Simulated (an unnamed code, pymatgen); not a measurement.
# SrSc3Al: calculated diffraction lines

Space group Pm-3m (no. 221), a = 5.3747 Å.

| site | atom | x | y | z |
| --- | --- | --- | --- | --- |
| 1a | Sr | 0 | 0 | 0 |
| 3c | Sc | 1/2 | 1/2 | 0 |
| 1b | Al | 1/2 | 1/2 | 1/2 |

The structure is made up (other elements in a known structure type) and was relaxed with DFT (PBE) in that symmetry; it need not be stable.

Give the powder pattern for Co Kα (mean) X-rays, λ = 1.79026 Å, 2θ from 10° to 130° (lines of intensity 1 or more; no thermal factor).

```
 2θ (°)   d (Å)      I       hkl
 19.174  5.3747    1.1       100
 27.246  3.8005   32.1       110
 33.532  3.1031  100.0       111
 38.913  2.6873   81.0       200
 43.728  2.4036    1.1       210
 48.153  2.1942   14.3       211
 56.207  1.9002   53.7       220
 63.561  1.6996    6.6       310
 67.059  1.6205   37.8       311
 70.470  1.5515   18.0       222
 77.094  1.4364    8.0       321
 83.546  1.3437    8.6       400
 89.917  1.2668    4.5  411, 330
 93.097  1.2330   16.8       331
 96.286  1.2018   26.7       420
102.735  1.1459    2.6       332
109.354  1.0971   24.7       422
116.254  1.0541    8.1  431, 510
119.856  1.0344   20.9  511, 333
```

The strongest lines are 111 at 33.53°, 200 at 38.91° and 220 at 56.21°. Calculated with pymatgen: kinematic powder X-ray diffraction, neutral independent atoms without anomalous dispersion, Lorentz-polarisation factor of an unpolarised beam without monochromator.

Intensity goes as |F|² × multiplicity × Lorentz-polarisation factor, with F = Σ f exp(−B s²) × Σ exp 2πi(hx + ky + lz) over the elements, s = sin θ/λ (f in electrons):

| hkl | s (Å⁻¹) | Sr: f·T × phase sum | Sc: f·T × phase sum | Al: f·T × phase sum | abs F | m | LP | I |
| --- | --- | --- | --- | --- | --- | --- | --- | --- |
| 111 | 0.161 | 31.71 × (1.00) | 16.31 × (3.00) | 9.85 × (-1.00) | 70.8 | 8 | 21.3 | 100.0 |
| 310 | 0.294 | 26.09 × (1.00) | 12.56 × (-1.00) | 7.92 × (1.00) | 21.4 | 24 | 5.1 | 6.6 |
| 210 | 0.208 | 29.59 × (1.00) | 14.89 × (-1.00) | 9.03 × (-1.00) | 5.7 | 24 | 11.8 | 1.1 |

For 111, |F| is 78 % of what all atoms in phase would give; for 210 it is 7 %.

Q: Which lines appear with neutrons of λ = 1.622 Å between 5° and 95°, and how strong are they (lines of intensity 2 or more; isotropic B of 1.21 Å² (Sr), 1.12 Å² (Sc) and 1.25 Å² (Al))?

```
2θ (°)   d (Å)      I       hkl
17.357  5.3747   10.6       100
30.301  3.1031  100.0       111
35.130  2.6873   76.4       200
39.438  2.4036    8.3       210
50.528  1.9002   74.5       220
53.831  1.7916    5.6  221, 300
60.060  1.6205   78.1       311
63.028  1.5515   32.4       222
65.920  1.4907    3.1       320
74.252  1.3437   18.0       400
76.946  1.3036    4.7  410, 322
82.253  1.2330   44.5       331
84.879  1.2018   57.6       420
87.494  1.1729    3.8       421
```

The strongest lines are 111 at 30.30°, 311 at 60.06° and 200 at 35.13°. These are simulated lines (pymatgen; kinematic powder neutron diffraction, constant wavelength, bound coherent scattering lengths of natural elements, Lorentz factor 1/(sin² θ cos θ), nuclear scattering alone).

Scattering powers: Sr Z = 38, b = 7.02 fm, Sc Z = 21, b = 12.29 fm and Al Z = 13, b = 3.449 fm.

Run times and hardware (SrSc3Al), all on 4 threads of Arm Neoverse V1, shared host:

| program | run | level | atoms | k-mesh | cutoff | wall time |
| --- | --- | --- | --- | --- | --- | --- |
| pymatgen | X-ray powder pattern | – | – | – | – | 1.6 s |
| pymatgen | neutron powder pattern | – | – | – | – | 1.6 s |
| unnamed code | cell relaxation | PBE | 5 | 6×6×6 | 420 eV | 10 s |

[Logs are printed without paths, hosts, clocks, repeated set-up lines and the standing remarks that a program may print on its own settings, such as how far it seeks lower states.]

[A formula made up here can match a known compound.]
